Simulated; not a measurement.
# The puckered GeSe bilayer (AB) under a gate, part 2 of 3

Aim: charge, voltage and capacitance of the puckered GeSe bilayer (AB) in a field-effect set-up.

Plane-wave DFT, PBE-D3(BJ), built-in PAW (the session's first sound run).

So far. Step 2 (Relaxation): The lattice constant a goes from 4.260 to 4.316 Å.

### Step 3. Gated layer, added electrons 0, start network

The slab is cut off from its images along the normal. A charged sheet stands for each gate, the layer takes the opposite charge, and a barrier ahead of the sheet keeps electrons from leaking to it. The uncharged case sets the zero; a dense mesh is needed because few carriers fill a small part of the zone.

The cell differs from the one that the last finished run ended in (c 47.392 → 46.271 Å).

input.yaml reads:

```yaml
crystal:
  lattice:
    - [4.3158741564, 0.0, 0.0]
    - [0.0, 3.9295510245, 0.0]
    - [0.0, 0.0, 46.2712786446]
  atoms:
    - { symbol: Ge, position: [0.0459451739, 0.0, 0.4127830602] }
    - { symbol: Se, position: [0.4524343135, 0.5, 0.4131501249] }
    - { symbol: Se, position: [0.9536181753, 0.0, 0.4668939083] }
    - { symbol: Ge, position: [0.5480023373, 0.5, 0.467751519] }
    - { symbol: Ge, position: [0.0480023373, 0.5, 0.532248481] }
    - { symbol: Se, position: [0.4536181753, 0.0, 0.5331060917] }
    - { symbol: Se, position: [0.9524343135, 0.5, 0.5868498751] }
    - { symbol: Ge, position: [0.5459451739, 0.0, 0.5872169398] }
  periodic: [true, true, false]
  symmetry: { detect: true }
kpoints:
  mp_grid: { grid: [34, 36, 1] }
  band_path:
    path:
      - [0, 0, 0]
      - [0.5, 0, 0]
      - [0.5, 0.5, 0]
      - [0, 0, 0]
      - [0, 0.5, 0]
      - [0.5, 0.5, 0]
    npoints: 16
hamiltonian:
  xc: pbe
  dispersion: d3bj
scf:
  occupations: { method: fermi_dirac, width: 0.02585 }
  convergence: { dr2_threshold: 1.0e-10 }
output:
  forces: true
  eigenvalues: true
  dos: { projected: true, e_range: [-3, 3], de: 0.01 }
  write_potential: true
  write_density: true
  volumetric_format: npy
  elf: true
external_charges:
  - { charge: 0, barrier: 10, axis: 3, height: 30.671, sigma: 0.25 }
```

Launch:

```console
$ dft run input.yaml --threads 8 --pin off --max-ram 16384MiB --backend cpu --events-out ev --progress --plain --runs-dir out
```

Numbers of over 12 decimals in the logs are rounded to 6 here.

Log:

```text
[...]
Crystal: 8 atoms, lattice volume = 784.735 Å³
Basis set: ecut = 420 eV, 15341 PW (Γ), exchange–correlation on 60×54×640 points (8 copies of the dense FFT grid, shifted against one another)
Bands: 72, of which v1, the nominal top of the filled ones, is band 60 counted from 1 (59 counted from 0)
Symmetry: 2 space group operations
k-points: 342 of 1224 (time reversal used)
[...]
SCF iter   1: F=—  HF=-39060.275397 eV  |F-HF|=—  |Δ(HF+E_count)|=         —  Δρ=1.03e-3  dr2=2.98e-2  ethr=1.77e-3  ⟨swp⟩=11.8  Hψ=125575  notcnv=0  defer=231
[...]
SCF iter  13: F=-39060.259133 eV  HF=-39060.259133 eV  |F-HF|=1.09e-10  |Δ(HF+E_count)|=   1.38e-9  Δρ=1.90e-8  dr2=1.06e-11  ethr=1.00e-12  ⟨swp⟩=7.3  Hψ=127386  notcnv=0
[...]
SCF 1 converged in 13 iterations: F = -39060.259133 eV  dr2 = 1.06e-11
[...]
NSCF: frozen V_eff on 81 k-points
SCF converged after 13 iterations
[...]
Free energy (F): -39060.259133 eV
[...]
Internal energy: -39060.259133 eV  (E = F + TS)
E sigma→0 (E₀):  -39060.259133 eV
Fermi energy:    -4.017575 eV
[...]
--- Forces (eV/Å), atoms and charges each counted from 1 ---
  atom   1  Ge    -0.00286373     0.00000000    -0.00099480
  atom   2  Se     0.00276609     0.00000000     0.00262829
  atom   3  Se     0.00311543     0.00000000    -0.00114712
  atom   4  Ge    -0.00292587     0.00000000    -0.00039704
  atom   5  Ge    -0.00386714     0.00000000    -0.00074757
  atom   6  Se     0.00361848     0.00000000     0.00327221
  atom   7  Se     0.00403443     0.00000000    -0.00821472
  atom   8  Ge    -0.00387798     0.00000000    -0.00815747
  external charge   1     0.00000000     0.00000000     0.01375818
  max |Σ_I F_I| component, the external charges' with the atoms': 2.90e-7 eV/Å
--- Band table (eV; the first three rows and the last of 342) ---
  k-point 0: bands = [... 56 lower, -6.3946, -6.2134, -5.1916, -5.1001, -3.3499, -2.0200, -1.8400, -1.8108, ... 8 higher]
  k-point 1: bands = [... 56 lower, -6.3709, -6.1992, -5.1904, -5.1001, -3.3496, -2.0058, -1.8255, -1.7854, ... 8 higher]
  k-point 2: bands = [... 56 lower, -6.3156, -6.1647, -5.1876, -5.1009, -3.3486, -1.9735, -1.7771, -1.7103, ... 8 higher]
  k-point 341: bands = [... 56 lower, -6.3019, -6.3001, -6.2913, -6.2899, -1.6056, -1.6038, -1.4455, -1.4405, ... 8 higher]
```

Wall time 5.6 min (8 threads of Intel Xeon at 2.60GHz (Ice Lake), shared host); peak memory 11 GiB.

Reading the cycles: dr2 is the Hartree energy of the density residual (eV), the measure of convergence; HF is the Harris–Foulkes estimate of the energy, which meets the free energy F at convergence.

This step gave:

- gap on the k-mesh: 1.157 eV
- gap along the path: 1.152 eV
- smallest direct gap along the path: 1.152 eV
- gap, the smaller of path and mesh: 1.152 eV
- potential beyond the upper barrier and gate, less the barrier, from the Fermi level: 3.998 eV

Running mean over a fixed 2.7 Å (it still follows the layers) of the planar mean; beyond a gate it holds the 10 eV model barrier. Electron's electrostatic potential energy less the Fermi level against z:

z (Å), electron's electrostatic potential energy less the Fermi level (eV) and a bar from the least value:
```
        4        4.0 ##############
        6        4.0 ##############
        8        4.0 ##############
       10        4.0 ##############
       12        4.0 ##############
       14        4.0 ##############
       16        4.0 ##############
       18       -0.8 ######
       20       -4.2 
       22       -3.1 ##
       24       -2.8 ###
       26       -4.4 
       28       -1.8 ####
       30        6.5 ##################
       32       13.5 #############################
       34       14.0 ##############################
       36       14.0 ##############################
       38       14.0 ##############################
       40       14.0 ##############################
       42       14.0 ##############################
```

The density of states has structure finer than the step of the table below, so its rows give means over 0.2 eV, whole bins alone (the curve runs from -3 to 2.56 eV). Peaks (eV: height): -2.61: 10.3, -2.50: 9.01, -2.23: 8.24, -1.27: 9.18, -1.17: 9.23, 0.86: 8.14, 2.55: 9.20.

The density of states by energy, zero at the Fermi level of the run, which the smearing sets inside the gap; means over each step:

| energy (eV) | density of states (states/eV a cell) |
| --- | --- |
| -2.8 | 5.19 |
| -2.6 | 8.12 |
| -2.4 | 5.91 |
| -2.2 | 5.74 |
| -2.0 | 3.81 |
| -1.8 | 4.95 |
| -1.6 | 5.74 |
| -1.4 | 6.09 |
| -1.2 | 7.51 |
| -1.0 | 2.77 |
| -0.8 | 1.10 |
| -0.6 | 0.409 |
| -0.4 | 0 |
| -0.2 | 0 |
| 0.0 | 0 |
| 0.2 | 0 |
| 0.4 | 0 |
| 0.6 | 1.12 |
| 0.8 | 5.28 |
| 1.0 | 4.96 |
| 1.2 | 4.53 |
| 1.4 | 4.38 |
| 1.6 | 4.28 |
| 1.8 | 5.36 |
| 2.0 | 5.69 |
| 2.2 | 6.18 |
| 2.4 | 6.54 |

Projected DOS per atom over height of the atomic layer and energy from the Fermi level. Layers: GeSe GeSe GeSe GeSe from below.

Values in states/eV, 22 rows by 4 columns, each cell a mean:
```
0.89 0.77 0.77 0.88
0.71 0.69 0.70 0.71
0.66 0.66 0.66 0.66
0.63 0.52 0.52 0.63
0.61 0.43 0.43 0.61
0.51 0.59 0.58 0.51
0.62 0.73 0.72 0.61
0.33 0.34 0.34 0.32
0.00 0.00 0.00 0.00
0.00 0.00 0.00 0.00
0.00 0.00 0.00 0.00
0.00 0.00 0.00 0.00
0.05 0.04 0.04 0.05
0.19 0.14 0.14 0.19
0.64 0.59 0.59 0.63
0.85 0.82 0.82 0.85
0.74 0.72 0.72 0.74
0.52 0.53 0.53 0.52
0.64 0.58 0.58 0.63
0.76 0.71 0.70 0.76
0.94 0.93 0.93 0.94
0.72 0.69 0.69 0.73
```
Columns: height of the atomic layer (Å) from 19.1 to 27.2 (not evenly spaced); rows upwards: energy from the Fermi level (eV) from -2.98 to 2.57.

The electronic bands at the labelled points (eV, zero at the Fermi level of the run, which the smearing sets inside the gap):

```csv
point,band 57,band 58,band 59,band 60,band 61,band 62,band 63,band 64
Γ,-2.38,-2.20,-1.17,-1.08,0.67,2.00,2.18,2.21
halfway,-1.82,-1.57,-1.20,-1.15,0.94,1.21,1.68,2.17
X,-1.19,-1.19,-0.89,-0.89,0.86,0.86,1.24,1.24
halfway,-2.19,-2.19,-1.71,-1.71,1.90,1.90,2.87,2.87
S,-2.28,-2.28,-2.27,-2.27,2.41,2.41,2.57,2.58
halfway,-1.95,-1.93,-1.22,-0.99,0.86,1.14,1.72,1.87
Γ,-2.38,-2.20,-1.17,-1.08,0.67,2.00,2.18,2.21
halfway,-1.77,-1.69,-1.30,-1.25,0.82,1.27,1.48,2.04
Y,-1.67,-1.55,-1.53,-1.47,0.80,0.85,0.93,0.94
halfway,-2.38,-2.13,-2.08,-1.81,1.64,1.90,2.34,2.39
S,-2.28,-2.28,-2.27,-2.27,2.41,2.41,2.57,2.58
```

ELF in the ca plane at fractional y = 0.000, with atoms of Ge and Se within 0.2 Å of it. It is the smooth field of the valence electrons, not physical close to the nuclei.

Ten even steps from '0' (0.00) to '9' (0.84), each cell a mean:
```
00000000000000013799742246884149961000000001
00000000000000001479876545787679830012211012
00000000000000000124665422478887511367764223
00000000000000000000111100246664103899987533
00000000000000000000000000012221017998789742
00000000000000000000000000000000028983279752
00000000000000000000112110000000027984378754
00000000000000000012333321124543104788887534
00000000000000000145543333478998401478875211
00000000000000001577620134789999830124432000
00000000000000013798610035896469951001110000
```
Columns run along c (16.0 Å, from fractional 0.24 to 0.59 of the cell), rows up along a (4.3 Å). Atoms in or near the plane, at fractional coordinates: Ge at (0.41, 0.05), Se at (0.47, 0.95), Se at (0.53, 0.45).

Electrostatic potential energy in the ca plane at fractional y = 0.000, with atoms of Ge and Se within 0.2 Å of it. With pseudopotentials it is smooth inside the atoms' cores, unlike the true potential.

Ten even steps from '0' (-31 eV) to '9' (0 eV), each cell a mean:
```
99999999999999999998400026624652699999999999
99999999999999999999853468732322799999999998
99999999999999999999988889974347899998889875
99999999999999999999999999998889999863358850
99999999999999999999999999999999999623325730
99999999999999999999999999999999998436633740
99999999999999999999998899999999998425524763
99999999999999999999876678999999999732237887
99999999999999999998620147887678999986679999
99999999999999999997200005752225899999999999
99999999999999999997200005624542699999999999
```
Columns run along c (16.0 Å, from fractional 0.24 to 0.59 of the cell; values clipped at the 3rd and 97th percentile), rows up along a (4.3 Å). Atoms in or near the plane, at fractional coordinates: Ge at (0.41, 0.05), Se at (0.47, 0.95), Se at (0.53, 0.45).

Valence density in the ca plane at fractional y = 0.000, with atoms of Ge and Se within 0.2 Å of it. It is the smooth field of the valence electrons, not physical close to the nuclei.

Ten steps, logarithmic in the rise over the least value, from '0' (0 e/Å³) to '9' (39 e/Å³), each cell a mean:
```
00000000000000000000135421137984100000000000
00000000000000000000011111124652100000000000
00000000000000000000000000011221000000000001
00000000000000000000000000000100000112211112
00000000000000000000000000000000000135532125
00000000000000000000000000000000000259952114
00000000000000000000000000000000000247852111
00000000000000000000001100000000000123321000
00000000000000000000123210001111000011110000
00000000000000000000258731113332100000000000
00000000000000000001269841126873100000000000
```
Columns run along c (16.0 Å, from fractional 0.24 to 0.59 of the cell), rows up along a (4.3 Å). Atoms in or near the plane, at fractional coordinates: Ge at (0.41, 0.05), Se at (0.47, 0.95), Se at (0.53, 0.45).

The gap, the smaller of path and mesh, is 1.152 eV.

### Step 4. Gated layer, added electrons 1×10¹³ per cm², start atoms

input.yaml, the sections that differ from step 3:

```yaml
total_charge: -0.016959
kpoints:
  mp_grid: { grid: [34, 36, 1] }
output:
  forces: true
  eigenvalues: true
  write_potential: true
  write_density: true
  volumetric_format: npy
external_charges:
  - { charge: 0, barrier: 10, axis: 3, height: 30.671, sigma: 0.25 }
  - { charge: 0.016959, axis: 3, height: 32.171, sigma: 0.5 }
# crystal, hamiltonian, scf: as in step 3
```

Log:

```text
[...]
Crystal: 8 atoms, lattice volume = 784.735 Å³
Basis set: ecut = 420 eV, 15341 PW (Γ), exchange–correlation on 60×54×640 points (8 copies of the dense FFT grid, shifted against one another)
Bands: 73, of which v1, the nominal top of the filled ones, is band 60 counted from 1 (59 counted from 0)
Symmetry: 2 space group operations
k-points: 342 of 1224 (time reversal used)
[...]
SCF iter  13: F=-39060.312174 eV  HF=-39060.312174 eV  |F-HF|=6.98e-10  |Δ(HF+E_count)|=   1.59e-9  Δρ=5.92e-8  dr2=2.83e-11  ethr=1.00e-12  ⟨swp⟩=22.5  Hψ=207552  notcnv=0
[...]
SCF 1 converged in 13 iterations: F = -39060.312174 eV  dr2 = 2.83e-11
[...]
WARN: The output density's exchange-correlation potential varies sharply where the density is thin. Do not read a vacuum level from v_tot or v_xc, or from such a field of the output density. On a cell that repeats whose density bears no net charge and no dipole along the vacuum's axis use v_es (v_loc + v_h of the components); under efield.dipole_correction with no amplitude use v_es + v_field, which holds any externa [...]
SCF converged after 13 iterations
Free energy (F): -39060.312174 eV
[...]
Internal energy: -39060.310776 eV  (E = F + TS)
E sigma→0 (E₀):  -39060.311475 eV
Entropy (-TS):   -0.001397 eV (-0.175 meV/atom)
Fermi energy:    -3.106124 eV
[...]
--- Forces (eV/Å), atoms and charges each counted from 1 ---
  atom   1  Ge    -0.00458399     0.00000000    -0.00557974
  atom   2  Se     0.00597913     0.00000000     0.00727180
  atom   3  Se     0.00462141     0.00000000     0.00519518
  atom   4  Ge    -0.00626878     0.00000000    -0.00377748
  atom   5  Ge    -0.00654154     0.00000000    -0.02690753
  atom   6  Se     0.01310473     0.00000000     0.02685942
  atom   7  Se     0.00304553     0.00000000     0.01355425
  atom   8  Ge    -0.00935698     0.00000000    -0.03045383
  external charge   1     0.00000000     0.00000000     0.01537124
  external charge   2     0.00000000     0.00000000    -0.00153361
  max |Σ_I F_I| component, the external charges' with the atoms': 4.86e-7 eV/Å
--- Band table (eV; the first three rows and the last of 342) ---
  k-point 0: bands = [... 56 lower, -6.0499, -5.8767, -4.8625, -4.7654, -3.0277, -1.6967, -1.5139, -1.4722, ... 9 higher]
  k-point 1: bands = [... 56 lower, -6.0339, -5.8627, -4.8614, -4.7653, -3.0274, -1.6838, -1.4976, -1.4472, ... 9 higher]
  k-point 2: bands = [... 56 lower, -5.9820, -5.8285, -4.8587, -4.7659, -3.0264, -1.6544, -1.4449, -1.3730, ... 9 higher]
  k-point 341: bands = [... 56 lower, -5.9866, -5.9779, -5.9508, -5.9399, -1.2870, -1.2596, -1.1415, -1.0962, ... 9 higher]
```

Elapsed: 5.4 min, on 8 threads; peak memory 11 GiB.

Numbers from this step:

- energy at zero smearing: -39060.3115 eV
- potential beyond the upper barrier and gate, less the barrier, from the Fermi level: 2.732 eV

Against the uncharged case this takes +1.27 V.

### Step 5. Gated layer, added electrons 3×10¹³ per cm², start atoms

Changes to input.yaml since step 4:

```diff
@@ -16,3 +16,3 @@
   symmetry: { detect: true }
-total_charge: -0.016959
+total_charge: -0.050878
 kpoints:
@@ -33,2 +33,2 @@
   - { charge: 0, barrier: 10, axis: 3, height: 30.671, sigma: 0.25 }
-  - { charge: 0.016959, axis: 3, height: 32.171, sigma: 0.5 }
+  - { charge: 0.050878, axis: 3, height: 32.171, sigma: 0.5 }
```

Log:

```text
[...]
Crystal: 8 atoms, lattice volume = 784.735 Å³
Basis set: ecut = 420 eV, 15341 PW (Γ), exchange–correlation on 60×54×640 points (8 copies of the dense FFT grid, shifted against one another)
Bands: 73, of which v1, the nominal top of the filled ones, is band 60 counted from 1 (59 counted from 0)
Symmetry: 2 space group operations
k-points: 342 of 1224 (time reversal used)
[...]
--- Band table (eV; the first three rows and the last of 342) ---
  k-point 0: bands = [... 56 lower, -5.3751, -5.2161, -4.2284, -4.1017, -2.4020, -1.0704, -0.8771, -0.8079, ... 9 higher]
  k-point 1: bands = [... 56 lower, -5.3702, -5.2020, -4.2273, -4.1015, -2.4017, -1.0593, -0.8585, -0.7831, ... 9 higher]
  k-point 2: bands = [... 56 lower, -5.3319, -5.1676, -4.2247, -4.1018, -2.4007, -1.0338, -0.7999, -0.7101, ... 9 higher]
  k-point 341: bands = [... 56 lower, -5.3633, -5.3588, -5.2739, -5.2623, -0.6640, -0.5883, -0.5515, -0.4190, ... 9 higher]
[key lines of the parts left out:]
SCF converged after 14 iterations
Free energy (F): -39060.384840 eV
Fermi energy:    -2.431234 eV
```

Elapsed: 5.7 min, on 8 threads; peak memory 11 GiB; 45 min of CPU time.

Against the uncharged case this takes +2.64 V.

### Step 6. Gated layer, added electrons 6×10¹³ per cm², start atoms

Changes to input.yaml since step 5:

```diff
@@ -16,3 +16,3 @@
   symmetry: { detect: true }
-total_charge: -0.050878
+total_charge: -0.101757
 kpoints:
@@ -33,2 +33,2 @@
   - { charge: 0, barrier: 10, axis: 3, height: 30.671, sigma: 0.25 }
-  - { charge: 0.050878, axis: 3, height: 32.171, sigma: 0.5 }
+  - { charge: 0.101757, axis: 3, height: 32.171, sigma: 0.5 }
```

Log:

```text
[...]
Crystal: 8 atoms, lattice volume = 784.735 Å³
Basis set: ecut = 420 eV, 15341 PW (Γ), exchange–correlation on 60×54×640 points (8 copies of the dense FFT grid, shifted against one another)
Bands: 73, of which v1, the nominal top of the filled ones, is band 60 counted from 1 (59 counted from 0)
Symmetry: 2 space group operations
k-points: 342 of 1224 (time reversal used)
[...]
--- Band table (eV; the first three rows and the last of 342) ---
  k-point 0: bands = [... 56 lower, -4.3994, -4.2557, -3.3219, -3.1317, -1.5095, -0.1765, 0.0394, 0.1573, ... 9 higher]
  k-point 1: bands = [... 56 lower, -4.4037, -4.2409, -3.3206, -3.1314, -1.5092, -0.1672, 0.0600, 0.1820, ... 9 higher]
  k-point 2: bands = [... 56 lower, -4.3917, -4.2052, -3.3176, -3.1314, -1.5082, -0.1452, 0.1238, 0.2535, ... 9 higher]
  k-point 341: bands = [... 56 lower, -4.4630, -4.4613, -4.2949, -4.2829, 0.2343, 0.2992, 0.3811, 0.5603, ... 9 higher]
[key lines of the parts left out:]
SCF converged after 16 iterations
Free energy (F): -39060.415974 eV
Fermi energy:    -1.499664 eV
```

It took 6 min on 8 threads; peak memory 11 GiB.

Against the uncharged case this takes +4.58 V.

### Step 7. Gated layer, added electrons 10×10¹³ per cm², start atoms

Changes to input.yaml since step 6:

```diff
@@ -16,3 +16,3 @@
   symmetry: { detect: true }
-total_charge: -0.101757
+total_charge: -0.169594
 kpoints:
@@ -33,2 +33,2 @@
   - { charge: 0, barrier: 10, axis: 3, height: 30.671, sigma: 0.25 }
-  - { charge: 0.101757, axis: 3, height: 32.171, sigma: 0.5 }
+  - { charge: 0.169594, axis: 3, height: 32.171, sigma: 0.5 }
```

Log:

```text
[...]
Crystal: 8 atoms, lattice volume = 784.735 Å³
Basis set: ecut = 420 eV, 15341 PW (Γ), exchange–correlation on 60×54×640 points (8 copies of the dense FFT grid, shifted against one another)
Bands: 73, of which v1, the nominal top of the filled ones, is band 60 counted from 1 (59 counted from 0)
Symmetry: 2 space group operations
k-points: 342 of 1224 (time reversal used)
[...]
--- Band table (eV; the first three rows and the last of 342) ---
  k-point 0: bands = [... 56 lower, -3.1762, -3.0439, -2.1894, -1.9109, -0.4209, 0.9206, 1.1812, 1.3708, ... 9 higher]
  k-point 1: bands = [... 56 lower, -3.1860, -3.0283, -2.1877, -1.9106, -0.4205, 0.9282, 1.2037, 1.3953, ... 9 higher]
  k-point 2: bands = [... 56 lower, -3.1985, -2.9914, -2.1836, -1.9105, -0.4191, 0.9471, 1.2719, 1.4642, ... 9 higher]
  k-point 341: bands = [... 56 lower, -3.3373, -3.3287, -3.0676, -3.0559, 1.3574, 1.3610, 1.5937, 1.7861, ... 9 higher]
[key lines of the parts left out:]
SCF converged after 17 iterations
Free energy (F): -39060.321787 eV
Fermi energy:    -0.366861 eV
```

Run time: 5.7 min. Hardware: 8 threads; peak memory 11 GiB; 45 min of CPU time.

Against the uncharged case this takes +6.97 V.

### Step 8. Gated layer, added electrons -1×10¹³ per cm², start atoms

Changes to input.yaml since step 7:

```diff
@@ -16,3 +16,3 @@
   symmetry: { detect: true }
-total_charge: -0.169594
+total_charge: 0.016959
 kpoints:
@@ -33,2 +33,2 @@
   - { charge: 0, barrier: 10, axis: 3, height: 30.671, sigma: 0.25 }
-  - { charge: 0.169594, axis: 3, height: 32.171, sigma: 0.5 }
+  - { charge: -0.016959, axis: 3, height: 32.171, sigma: 0.5 }
```

Log:

```text
[...]
Crystal: 8 atoms, lattice volume = 784.735 Å³
Basis set: ecut = 420 eV, 15341 PW (Γ), exchange–correlation on 60×54×640 points (8 copies of the dense FFT grid, shifted against one another)
Bands: 72, of which v1, the nominal top of the filled ones, is band 60 counted from 1 (59 counted from 0)
Symmetry: 2 space group operations
k-points: 342 of 1224 (time reversal used)
[...]
--- Band table (eV; the first three rows and the last of 342) ---
  k-point 0: bands = [... 56 lower, -6.7268, -6.5542, -5.5325, -5.4346, -3.6779, -2.3506, -2.1737, -2.1505, ... 8 higher]
  k-point 1: bands = [... 56 lower, -6.7103, -6.5394, -5.5313, -5.4346, -3.6776, -2.3349, -2.1610, -2.1250, ... 8 higher]
  k-point 2: bands = [... 56 lower, -6.6572, -6.5039, -5.5285, -5.4355, -3.6765, -2.2988, -2.1169, -2.0501, ... 8 higher]
  k-point 341: bands = [... 56 lower, -6.6536, -6.6437, -6.6242, -6.6114, -1.9554, -1.9265, -1.7986, -1.7464, ... 8 higher]
[key lines of the parts left out:]
SCF converged after 13 iterations
Free energy (F): -39060.176464 eV
Fermi energy:    -4.943891 eV
```

Wall time 5.2 min (8 threads); peak memory 11 GiB; 41 min of CPU time.

Against the uncharged case this takes -1.28 V.

[end of part 2 of 3]

[Logs are printed without paths, hosts, clocks, repeated set-up lines and the standing remarks that a program may print on its own settings, such as how far it seeks lower states.]

[Hosts, paths, dates, database ids (printed as entryN), source tags and the programs' standing remarks are cut or masked in the printed files.]

[Maps of the electrostatic potential energy from the program leave out the sawtooth potential of an applied field or a dipole correction, so their vacuum need not be flat; planar profiles and work functions include it.]
